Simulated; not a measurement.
# Cs on Pt(100): change of the work function

Aim: the work function of Pt(100) at several coverages of Cs (hollow site), and the dipole that each adsorbate carries.

Main program and level: unnamed code; plane-wave DFT, PBE, built-in PAW.

**1. Set-up**

The cell holds 4 atoms: 4 Pt. Cell: a = 2.772 Å, b = 2.772 Å, c = 23.880 Å, α = 90.0°, β = 90.0°, γ = 90.0°. Vacuum lies along c.

Coordinates:

```cif
data_structure
_symmetry_space_group_name_H-M 'P 1'
_symmetry_Int_Tables_number 1
_cell_length_a 2.7719
_cell_length_b 2.7719
_cell_length_c 23.8800
_cell_angle_alpha 90.000
_cell_angle_beta 90.000
_cell_angle_gamma 90.000
_cell_volume 183.47
loop_
_atom_site_label
_atom_site_type_symbol
_atom_site_fract_x
_atom_site_fract_y
_atom_site_fract_z
_atom_site_occupancy
Pt1 Pt 0.50000 0.50000 0.37688 1
Pt2 Pt 0.00000 0.00000 0.45896 1
Pt3 Pt 0.50000 0.50000 0.54104 1
Pt4 Pt 0.00000 0.00000 0.62312 1
```

**2. The clean slab**

The bare slab comes first, as the zero from which every change is counted. The two lowest layers are held at bulk places and the upper ones relax. The dipole correction removes the false field that a one-sided slab makes across the periodic vacuum, so each face gets a flat vacuum level of its own.

File input.yaml:

```yaml
crystal:
  lattice:
    - [2.7718585823, 0.0, 0.0]
    - [0.0, 2.7718585823, 0.0]
    - [0.0, 0.0, 23.88]
  atoms:
    - { symbol: Pt, position: [0.5, 0.5, 0.3768844221] }
    - { symbol: Pt, position: [0.0, 0.0, 0.458961474] }
    - { symbol: Pt, position: [0.5, 0.5, 0.541038526] }
    - { symbol: Pt, position: [0.0, 0.0, 0.6231155779] }
kpoints:
  mp_grid: { grid: [12, 12, 1] }
hamiltonian:
  xc: pbe
scf:
  occupations: { method: fermi_dirac, width: 0.1 }
  convergence: { dr2_threshold: 1.0e-08 }
efield:
  axis: 3
  dipole_correction: true
  ramp_position: 0.97
  ramp_width: 0.06
relax:
  f_tol: 0.02
  max_steps: 60
  constraints: [{ sites: [0, 1] }]
output:
  write_potential: true
  write_density: true
  volumetric_format: npy
```

The run is started by

```sh
$ dft run input.yaml --threads 4 --pin off --max-ram 16384MiB --backend cpu --events-out ev --progress --plain --runs-dir out
```

Numbers of over 12 decimals in the logs are rounded to 6 here.

Log:

```text
Engine: dft, aarch64-unknown-linux-gnu
Pseudopotentials: kind: paw
Pseudopotential: Pt, paw, valence charge 18, recommended cutoff 420 eV (normal), Pt.paw
Functional definition: PBE
  parameter kappa = 0.804
  parameter beta = 0.066725
  exchange = pbe_x(kappa = kappa, mu = beta*pi^2/3)
  correlation = pbe_c(beta = beta)
Crystal: 4 atoms, lattice volume = 183.475 Å³
Basis set: ecut = 420 eV, 3659 PW (Γ), exchange–correlation on 40×40×320 points (8 copies of the dense FFT grid, shifted against one another)
Bands: 44, of which v1, the nominal top of the filled ones, is band 36 counted from 1 (35 counted from 0)
Symmetry: 8 space group operations
k-points: 28 of 144
Non-local potential: Pt, projectors of the file, l = 0: 3, l = 1: 2, l = 2: 2, l = 3: 1
PAW form: soft (Blöchl's): semilocal exchange-correlation on the pseudo side does not see the compensation charge
PAW one-centre angular grid: Pt, 590 points (default); XC on 64 Gauss nodes
Initial density: superposition of atomic densities (neutral atoms: chi_scale 0, normalization atom), corrected by the library's trained network
Initial wavefunctions: pseudopotential atomic-orbital guess
Functional: x = pbe(κ = 0.804, μ = 0.219515), c = pbe(β = 0.066725)
SCF iter   1: F=—  HF=-50090.468609 eV  |F-HF|=—  |Δ(HF+E_count)|=         —  Δρ=8.04e-3  dr2=7.30e-1  ethr=1.77e-3  p=0.000 e·Å  D=1.04e-13 V/Å  ΔV_dip=-0.00 eV  dr2_dipole=4.98e-7  V_vac-E_F(+/−)=5.19/5.19 eV  ⟨swp⟩=8.3  Hψ=5558  notcnv=0  defer=9
efield: sawtooth ramp at fractional position 0.9700 (set: `efield.ramp_position`, or a place that a band, a saddle search or an elastic batch's reference lends), width 0.0600; the density the first Hamiltonian is built on has a dipole p = 0.000 e·Å; the dipole correction subtracts the counter field D = 1.04e-13 V/Å, which shifts the + side's vacuum level by -0.00 eV against the − side's; the planar-averaged density in the ramp window peaks in size at 3.8e-6 e/Å³
preconditioner: auto → LDOS  [metal: Δε(μ)=0.022 eV  Ē_g=7.459 eV  σ=0.100 eV  W_gap=0.05  n_scr=36 (ndim 8)  ℏωp=17.3 eV  f_vac=0.607  D(μ)=6.87/eV (n_scr^D=54)  β→1.0]
SCF iter   2: F=—  HF=-50090.449355 eV  |F-HF|=—  |Δ(HF+E_count)|=   1.93e-2  Δρ=5.49e-3  dr2=9.54e-2  ethr=1.01e-3  p=0.000 e·Å  D=3.52e-5 V/Å  ΔV_dip=-0.00 eV  dr2_dipole=5.42e-7  V_vac-E_F(+/−)=5.66/5.67 eV  ⟨swp⟩=2.4  Hψ=1628  notcnv=0  defer=30
SCF iter   3: F=—  HF=-50090.441055 eV  |F-HF|=—  |Δ(HF+E_count)|=   8.30e-3  Δρ=1.95e-3  dr2=6.90e-2  ethr=1.33e-4  p=0.000 e·Å  D=4.87e-6 V/Å  ΔV_dip=-0.00 eV  dr2_dipole=4.18e-8  V_vac-E_F(+/−)=5.55/5.55 eV  ⟨swp⟩=2.0  Hψ=1911  notcnv=0  defer=30
SCF iter   4: F=—  HF=-50090.437309 eV  |F-HF|=—  |Δ(HF+E_count)|=   3.75e-3  Δρ=6.62e-4  dr2=1.10e-3  ethr=9.59e-5  p=0.000 e·Å  D=7.89e-7 V/Å  ΔV_dip=-0.00 eV  dr2_dipole=9.83e-10  V_vac-E_F(+/−)=5.66/5.66 eV  ⟨swp⟩=1.8  Hψ=1304  notcnv=0  defer=30
SCF iter   5: F=—  HF=-50090.437574 eV  |F-HF|=—  |Δ(HF+E_count)|=   2.65e-4  Δρ=2.48e-4  dr2=1.11e-4  ethr=1.52e-6  p=0.000 e·Å  D=8.19e-7 V/Å  ΔV_dip=-0.00 eV  dr2_dipole=2.05e-10  V_vac-E_F(+/−)=5.65/5.65 eV  ⟨swp⟩=2.8  Hψ=2122  notcnv=0  defer=30
SCF iter   6: F=—  HF=-50090.437595 eV  |F-HF|=—  |Δ(HF+E_count)|=   2.06e-5  Δρ=5.85e-5  dr2=1.53e-5  ethr=1.55e-7  p=-0.000 e·Å  D=-4.67e-8 V/Å  ΔV_dip=0.00 eV  dr2_dipole=3.46e-11  V_vac-E_F(+/−)=5.64/5.64 eV  ⟨swp⟩=2.1  Hψ=1826  notcnv=0  defer=30
SCF iter   7: F=—  HF=-50090.437619 eV  |F-HF|=—  |Δ(HF+E_count)|=   2.43e-5  Δρ=2.04e-5  dr2=1.14e-6  ethr=2.12e-8  p=-0.000 e·Å  D=-2.67e-7 V/Å  ΔV_dip=0.00 eV  dr2_dipole=3.82e-11  V_vac-E_F(+/−)=5.64/5.64 eV  ⟨swp⟩=2.3  Hψ=1864  notcnv=0  defer=30
SCF iter   8: F=—  HF=-50090.437617 eV  |F-HF|=—  |Δ(HF+E_count)|=   1.89e-6  Δρ=8.32e-6  dr2=3.11e-7  ethr=1.58e-9  p=0.000 e·Å  D=8.03e-9 V/Å  ΔV_dip=-0.00 eV  dr2_dipole=2.56e-13  V_vac-E_F(+/−)=5.64/5.64 eV  ⟨swp⟩=3.0  Hψ=2287  notcnv=0  defer=28
SCF iter   9: F=—  HF=-50090.437617 eV  |F-HF|=—  |Δ(HF+E_count)|=   1.58e-8  Δρ=1.89e-6  dr2=2.08e-8  ethr=4.31e-10  p=-0.000 e·Å  D=-4.39e-8 V/Å  ΔV_dip=0.00 eV  dr2_dipole=1.32e-12  V_vac-E_F(+/−)=5.64/5.64 eV  ⟨swp⟩=2.0  Hψ=1753  notcnv=0  defer=28
SCF iter  10: F=-50090.437617 eV  HF=-50090.437617 eV  |F-HF|=2.75e-9  |Δ(HF+E_count)|=   8.80e-9  Δρ=3.52e-7  dr2=3.02e-10  ethr=1.39e-11  p=-0.000 e·Å  D=-1.79e-8 V/Å  ΔV_dip=0.00 eV  dr2_dipole=1.19e-13  V_vac-E_F(+/−)=5.64/5.64 eV  ⟨swp⟩=10.2  Hψ=8697  notcnv=0
SCF 1 converged in 10 iterations: F = -50090.437617 eV  dr2 = 3.02e-10
  greatest PAW one-centre occupation: 1.000 electrons in one spin orbital (limit 2), on the Pt atom at site 2 (counted from 0), in its partial waves of l = 0
relax step   1: F+E_penalty+E_count = -50090.43761743 eV  Δ(F+E_penalty+E_count) = +0.000e0 eV  max|allowed force component| = 2.113e-1 eV/Å  Δτ_max = 0.0000 Å  (10 SCF iters, accepted)
Initial density: handed on by an earlier stage of this run
Initial wavefunctions: those handed on with the density
iter 1 solved again at ethr=1.68e-4 eV; its pass at ethr=3.10e-3 eV (dr2=1.21e-1 eV) is discarded
SCF iter   1: F=—  HF=-50090.448861 eV  |F-HF|=—  |Δ(HF+E_count)|=         —  Δρ=7.20e-3  dr2=1.44e-1  ethr=1.68e-4  p=0.000 e·Å  D=1.16e-7 V/Å  ΔV_dip=-0.00 eV  dr2_dipole=2.86e-2  V_vac-E_F(+/−)=5.68/5.68 eV  ⟨swp⟩=2.0  Hψ=4900  notcnv=0  defer=32
efield: sawtooth ramp at fractional position 0.9700 (set: `efield.ramp_position`, or a place that a band, a saddle search or an elastic batch's reference lends), width 0.0600; the density the first Hamiltonian is built on has a dipole p = 0.000 e·Å; the dipole correction subtracts the counter field D = 1.16e-7 V/Å, which shifts the + side's vacuum level by -0.00 eV against the − side's; the planar-averaged density in the ramp window peaks in size at 7.2e-7 e/Å³
eigensolver tolerance schedule calibrated: the retry pair's looser diagonalisation under-reported the residual by θ = 0.16 (0.12/decade); ethr = c·dr2/N_el runs at the constant in force after the calibration composes with the one it found (an armed cap, an earlier calibration), c = 6.5e-2
preconditioner: auto → LDOS  [metal: Δε(μ)=0.007 eV  Ē_g=7.403 eV  σ=0.100 eV  W_gap=0.02  n_scr=36 (ndim 8)  ℏωp=17.3 eV  f_vac=0.602  D(μ)=7.40/eV (n_scr^D=64)  β→1.0]
SCF iter   2: F=—  HF=-50090.446790 eV  |F-HF|=—  |Δ(HF+E_count)|=   2.07e-3  Δρ=3.16e-3  dr2=5.27e-2  ethr=1.30e-4  p=0.004 e·Å  D=4.28e-3 V/Å  ΔV_dip=-0.10 eV  dr2_dipole=1.12e-2  V_vac-E_F(+/−)=5.57/5.67 eV  ⟨swp⟩=2.0  Hψ=2079  notcnv=0  defer=32
[...]
SCF iter   4: F=—  HF=-50090.445358 eV  |F-HF|=—  |Δ(HF+E_count)|=   1.13e-3  Δρ=1.63e-4  dr2=6.22e-5  ethr=9.24e-6  p=-0.000 e·Å  D=-5.09e-5 V/Å  ΔV_dip=0.00 eV  dr2_dipole=3.74e-6  V_vac-E_F(+/−)=5.65/5.65 eV  ⟨swp⟩=2.0  Hψ=1819  notcnv=0  defer=33
SCF iter   5: F=—  HF=-50090.445347 eV  |F-HF|=—  |Δ(HF+E_count)|=   1.14e-5  Δρ=5.80e-5  dr2=2.88e-5  ethr=8.64e-8  p=-0.000 e·Å  D=-5.54e-5 V/Å  ΔV_dip=0.00 eV  dr2_dipole=1.59e-7  V_vac-E_F(+/−)=5.65/5.65 eV  ⟨swp⟩=3.0  Hψ=2355  notcnv=0  defer=33
SCF iter   6: F=—  HF=-50090.445350 eV  |F-HF|=—  |Δ(HF+E_count)|=   3.11e-6  Δρ=2.93e-5  dr2=1.00e-5  ethr=4.00e-8  p=-0.000 e·Å  D=-9.50e-5 V/Å  ΔV_dip=0.00 eV  dr2_dipole=4.97e-10  V_vac-E_F(+/−)=5.65/5.65 eV  ⟨swp⟩=1.0  Hψ=1199  notcnv=0  defer=33
SCF iter   7: F=—  HF=-50090.445343 eV  |F-HF|=—  |Δ(HF+E_count)|=   6.53e-6  Δρ=1.44e-5  dr2=1.38e-6  ethr=1.39e-8  p=-0.000 e·Å  D=-1.18e-4 V/Å  ΔV_dip=0.00 eV  dr2_dipole=5.10e-9  V_vac-E_F(+/−)=5.65/5.65 eV  ⟨swp⟩=1.1  Hψ=1219  notcnv=0  defer=33
SCF iter   8: F=—  HF=-50090.445344 eV  |F-HF|=—  |Δ(HF+E_count)|=   6.77e-7  Δρ=5.00e-6  dr2=9.92e-8  ethr=1.91e-9  p=-0.000 e·Å  D=-1.35e-4 V/Å  ΔV_dip=0.00 eV  dr2_dipole=3.42e-10  V_vac-E_F(+/−)=5.65/5.65 eV  ⟨swp⟩=2.0  Hψ=1449  notcnv=0  defer=33
SCF iter   9: F=—  HF=-50090.445344 eV  |F-HF|=—  |Δ(HF+E_count)|=   1.17e-7  Δρ=1.59e-6  dr2=1.06e-8  ethr=1.38e-10  p=-0.000 e·Å  D=-1.32e-4 V/Å  ΔV_dip=0.00 eV  dr2_dipole=1.56e-10  V_vac-E_F(+/−)=5.65/5.65 eV  ⟨swp⟩=2.1  Hψ=1693  notcnv=0  defer=33
SCF iter  10: F=-50090.445344 eV  HF=-50090.445344 eV  |F-HF|=4.93e-9  |Δ(HF+E_count)|=   2.56e-8  Δρ=6.75e-7  dr2=2.59e-9  ethr=1.39e-11  p=-0.000 e·Å  D=-1.31e-4 V/Å  ΔV_dip=0.00 eV  dr2_dipole=4.34e-11  V_vac-E_F(+/−)=5.65/5.65 eV  ⟨swp⟩=9.1  Hψ=7976  notcnv=0
SCF 3 converged in 10 iterations: F = -50090.445344 eV  dr2 = 2.59e-9
relax step   3: F+E_penalty+E_count = -50090.44534417 eV  Δ(F+E_penalty+E_count) = -7.708e-3 eV  max|allowed force component| = 2.648e-2 eV/Å  Δτ_max = 0.0673 Å  (10 SCF iters, accepted)
SCF iter   1: F=—  HF=-50090.445437 eV  |F-HF|=—  |Δ(HF+E_count)|=         —  Δρ=3.18e-4  dr2=1.94e-4  ethr=7.05e-6  p=-0.000 e·Å  D=-1.31e-4 V/Å  ΔV_dip=0.00 eV  dr2_dipole=2.64e-5  V_vac-E_F(+/−)=5.66/5.65 eV  ⟨swp⟩=2.1  Hψ=2394  notcnv=0  defer=32
efield: sawtooth ramp at fractional position 0.9700 (set: `efield.ramp_position`, or a place that a band, a saddle search or an elastic batch's reference lends), width 0.0600; the density the first Hamiltonian is built on has a dipole p = -0.000 e·Å; the dipole correction subtracts the counter field D = -1.31e-4 V/Å, which shifts the + side's vacuum level by +0.00 eV against the − side's; the planar-averaged density in the ramp window peaks in size at 4.8e-7 e/Å³
preconditioner: auto → LDOS  [metal: Δε(μ)=0.022 eV  Ē_g=7.459 eV  σ=0.100 eV  W_gap=0.06  n_scr=36 (ndim 8)  ℏωp=17.3 eV  f_vac=0.605  D(μ)=7.26/eV (n_scr^D=64)  β→1.0]
SCF iter   2: F=—  HF=-50090.445425 eV  |F-HF|=—  |Δ(HF+E_count)|=   1.19e-5  Δρ=1.34e-4  dr2=8.54e-5  ethr=2.70e-7  p=0.000 e·Å  D=5.04e-5 V/Å  ΔV_dip=-0.00 eV  dr2_dipole=1.99e-5  V_vac-E_F(+/−)=5.65/5.65 eV  ⟨swp⟩=2.9  Hψ=2553  notcnv=0  defer=32
SCF iter   3: F=—  HF=-50090.445416 eV  |F-HF|=—  |Δ(HF+E_count)|=   9.02e-6  Δρ=4.28e-5  dr2=1.09e-5  ethr=1.19e-7  p=-0.000 e·Å  D=-1.63e-4 V/Å  ΔV_dip=0.00 eV  dr2_dipole=2.88e-7  V_vac-E_F(+/−)=5.66/5.65 eV  ⟨swp⟩=2.0  Hψ=1825  notcnv=0  defer=32
SCF iter   4: F=—  HF=-50090.445411 eV  |F-HF|=—  |Δ(HF+E_count)|=   5.54e-6  Δρ=1.49e-5  dr2=5.94e-7  ethr=1.51e-8  p=-0.000 e·Å  D=-1.36e-4 V/Å  ΔV_dip=0.00 eV  dr2_dipole=3.80e-9  V_vac-E_F(+/−)=5.66/5.65 eV  ⟨swp⟩=2.0  Hψ=1747  notcnv=0  defer=32
SCF iter   5: F=—  HF=-50090.445412 eV  |F-HF|=—  |Δ(HF+E_count)|=   1.84e-6  Δρ=5.87e-6  dr2=3.03e-7  ethr=8.25e-10  p=-0.000 e·Å  D=-1.31e-4 V/Å  ΔV_dip=0.00 eV  dr2_dipole=1.47e-9  V_vac-E_F(+/−)=5.66/5.65 eV  ⟨swp⟩=2.9  Hψ=2117  notcnv=0  defer=32
SCF iter   6: F=—  HF=-50090.445412 eV  |F-HF|=—  |Δ(HF+E_count)|=   4.17e-8  Δρ=3.53e-6  dr2=1.11e-7  ethr=4.20e-10  p=-0.000 e·Å  D=-1.33e-4 V/Å  ΔV_dip=0.00 eV  dr2_dipole=7.73e-10  V_vac-E_F(+/−)=5.66/5.65 eV  ⟨swp⟩=1.1  Hψ=1201  notcnv=0  defer=32
SCF iter   7: F=-50090.445413 eV  HF=-50090.445413 eV  |F-HF|=8.53e-9  |Δ(HF+E_count)|=   3.68e-8  Δρ=1.34e-6  dr2=8.34e-9  ethr=1.39e-11  p=-0.000 e·Å  D=-1.32e-4 V/Å  ΔV_dip=0.00 eV  dr2_dipole=3.90e-12  V_vac-E_F(+/−)=5.66/5.65 eV  ⟨swp⟩=9.0  Hψ=8757  notcnv=0
SCF 4 converged in 7 iterations: F = -50090.445413 eV  dr2 = 8.34e-9
relax step   4: F+E_penalty+E_count = -50090.44541254 eV  Δ(F+E_penalty+E_count) = -6.837e-5 eV  max|allowed force component| = 8.249e-4 eV/Å  Δτ_max = 0.0046 Å  (7 SCF iters, accepted)
NSCF: frozen V_eff on 28 k-points
the band table was solved once a step of the walk had ended and its energy, with any forces and stress, was formed, with the checks that follow a solve (6532 applications of the Hamiltonian). They found nothing against the state; the energy, forces and stress were not computed again (output.eigenvalues in the input reference)
WARN: The output density's exchange-correlation potential varies sharply where the density is thin. Do not read a vacuum level from v_tot or v_xc, or from such a field of the output density. On a cell that repeats whose density bears no net charge and no dipole along the vacuum's axis use v_es (v_loc + v_h of the components); under efield.dipole_correction with no amplitude use v_es + v_field, which holds any externa [...]
SCF converged after 7 iterations
Free energy (F): -50090.445413 eV
Harris-Foulkes:  -50090.445413 eV  (|F-HF|=8.53e-9)
Internal energy: -50090.216692 eV  (E = F + TS)
E sigma→0 (E₀):  -50090.331052 eV
Entropy (-TS):   -0.228721 eV (-57.180 meV/atom)
Fermi energy:    3.855133 eV
Dipole field:    D = -0.000129 V/Å  (p = -0.000131 e·Å, saw-weighted, corrected)
Work function:   Φ+ = 5.6553 eV   Φ− = 5.6522 eV
Levels:          The Fermi level and band energies are counted from a zero that moves with the ramp; work functions are not
--- Per-component energies (eV) ---
  E_band       = -1889.403345
  E_kinetic    = 2546.711662
  E_local      = -116444.306202  (includes V_loc(G=0)·N_el)
  E_nonlocal   = 801.046174
  E_hartree    = 56784.297527
  E_xc         = -1043.845394
  E_vxc        = -1206.741734  (∫ρ·V_xc dr)
  E_paw        = -37816.425362  (= ΣΔE_a)
  E_vpaw       = -1154.697666  (= ΣTr[D̂ρ^β])
  E_aug_tail   = 0.000804  (compensation charges beyond the density's cutoff)
  E_efield     = 0.000000  (sawtooth field / dipole correction)
  E_vefield    = 0.000241  (∫n·V_field dr)
  E_ewald      = 45082.304099
  E_smearing   = -0.228721  (= −TS)
  E_closure    = -0.000000  (closes the sum)
  Σ components = -50090.445413   (vs F -50090.445413, Δ=0.00e0)
--- Forces (eV/Å), atoms counted from 1 ---
  atom   1  Pt    -0.00000000     0.00000000    -0.09145915
  atom   2  Pt     0.00000000     0.00000000     0.09063185
  atom   3  Pt     0.00000000     0.00000000     0.00002566
  atom   4  Pt     0.00000000     0.00000000     0.00082491
  max |Σ_I F_I| component: 2.33e-5 eV/Å
--- Band table (eV; the first three rows and the last of 28) ---
  k-point 0: bands = [... 32 lower, 3.1245, 3.2159, 3.2159, 3.8341, 4.0018, 4.1157, 4.1157, 4.1269, ... 4 higher]
  k-point 1: bands = [... 32 lower, 2.7441, 2.7810, 3.4747, 3.5937, 3.6566, 3.8896, 4.1778, 4.7078, ... 4 higher]
  k-point 2: bands = [... 32 lower, 2.4631, 2.4811, 3.4027, 3.4128, 3.4257, 3.8354, 4.1687, 5.6199, ... 4 higher]
  k-point 27: bands = [... 32 lower, 4.3781, 4.3925, 4.9579, 4.9788, 7.2040, 7.2040, 9.9928, 9.9928, ... 4 higher]
--- Relaxed structure (4 steps of the walk, 4 accepted, 0 SCFs on fresh bases) ---
  F+E_penalty+E_count = -50090.44541254 eV   max|allowed force component| = 8.249e-4 eV/Å
  atoms:
    - { symbol: Pt, position: [0.5, 0.5, 0.3768844221] }
    - { symbol: Pt, position: [0.0, 0.0, 0.458961474] }
    - { symbol: Pt, position: [0.5, 0.5, 0.542925] }
    - { symbol: Pt, position: [0, 0.0, 0.625565] }
```

Run time: 23 s. Hardware: 4 threads of Arm Neoverse V1, shared host; peak memory 0.54 GiB; 87 s of CPU time.

The steps of the relaxation:

| step | energy less that of the first step (eV) | largest force component (eV/Å) |
| --- | --- | --- |
| 1 | 0.0000 | 0.2113 |
| 2 | 0.0000 | 0.1645 |
| 3 | -0.0077 | 0.0265 |
| 4 | -0.0078 | 0.0008 |

Forces are held to the 8 operations that the run works with; a distortion that breaks them can't arise in this run.

The atoms that moved most (Å):

| atom | dx | dy | dz | length |
| --- | --- | --- | --- | --- |
| Pt4 | 0.000 | 0.000 | 0.058 | 0.058 |
| Pt3 | 0.000 | 0.000 | 0.045 | 0.045 |

The relaxed structure:

```xyz
4
Lattice="2.7719 0.0000 0.0000 0.0000 2.7719 0.0000 0.0000 0.0000 23.8800" Properties=species:S:1:pos:R:3
Pt    1.3859    1.3859    9.0000
Pt    0.0000    0.0000   10.9600
Pt    1.3859    1.3859   12.9651
Pt    0.0000    0.0000   14.9385
```

This step gave:

* energy at zero smearing: -50090.3311 eV
* work function, upper face: 5.655 eV
* dipole along the normal: -1.31e-4 e·Å

Running mean over 1.96 Å of the planar mean; the ramp of the sawtooth is left out. Table of electron's electrostatic potential energy less the Fermi level by z:

| z (Å) | electron's electrostatic potential energy less the Fermi level (eV) |
| --- | --- |
| 3.0 | 5.65 |
| 3.5 | 5.65 |
| 4.0 | 5.65 |
| 4.5 | 5.65 |
| 5.0 | 5.65 |
| 5.5 | 5.64 |
| 6.0 | 5.61 |
| 6.5 | 5.48 |
| 7.0 | 4.96 |
| 7.5 | 2.59 |
| 8.0 | -3.03 |
| 8.5 | -8.79 |
| 9.0 | -11.3 |
| 9.5 | -11.8 |
| 10.0 | -12.0 |
| 10.5 | -12.1 |
| 11.0 | -12.1 |
| 11.5 | -11.9 |
| 12.0 | -11.7 |
| 12.5 | -11.9 |
| 13.0 | -12.1 |
| 13.5 | -12.0 |
| 14.0 | -11.8 |
| 14.5 | -11.7 |
| 15.0 | -11.1 |
| 15.5 | -8.20 |
| 16.0 | -2.23 |
| 16.5 | 3.06 |
| 17.0 | 5.07 |
| 17.5 | 5.51 |
| 18.0 | 5.62 |
| 18.5 | 5.65 |
| 19.0 | 5.65 |
| 19.5 | 5.65 |
| 20.0 | 5.66 |
| 20.5 | 5.66 |

The relaxation took 4 steps and lowered the energy by 0.0078 eV; the largest force on the free atoms ends at 8.2e-4 eV/Å.

The work function of the upper face is 5.66 eV.

(Continued in part 2 of 3.)

[Logs are printed without paths, hosts, clocks, repeated set-up lines and the standing remarks that a program may print on its own settings, such as how far it seeks lower states.]

[Hosts, paths, dates, database ids (printed as entryN), source tags and the programs' standing remarks are cut or masked in the printed files.]

[Maps of the electrostatic potential energy from the program leave out the sawtooth potential of an applied field or a dipole correction, so their vacuum need not be flat; planar profiles and work functions include it.]
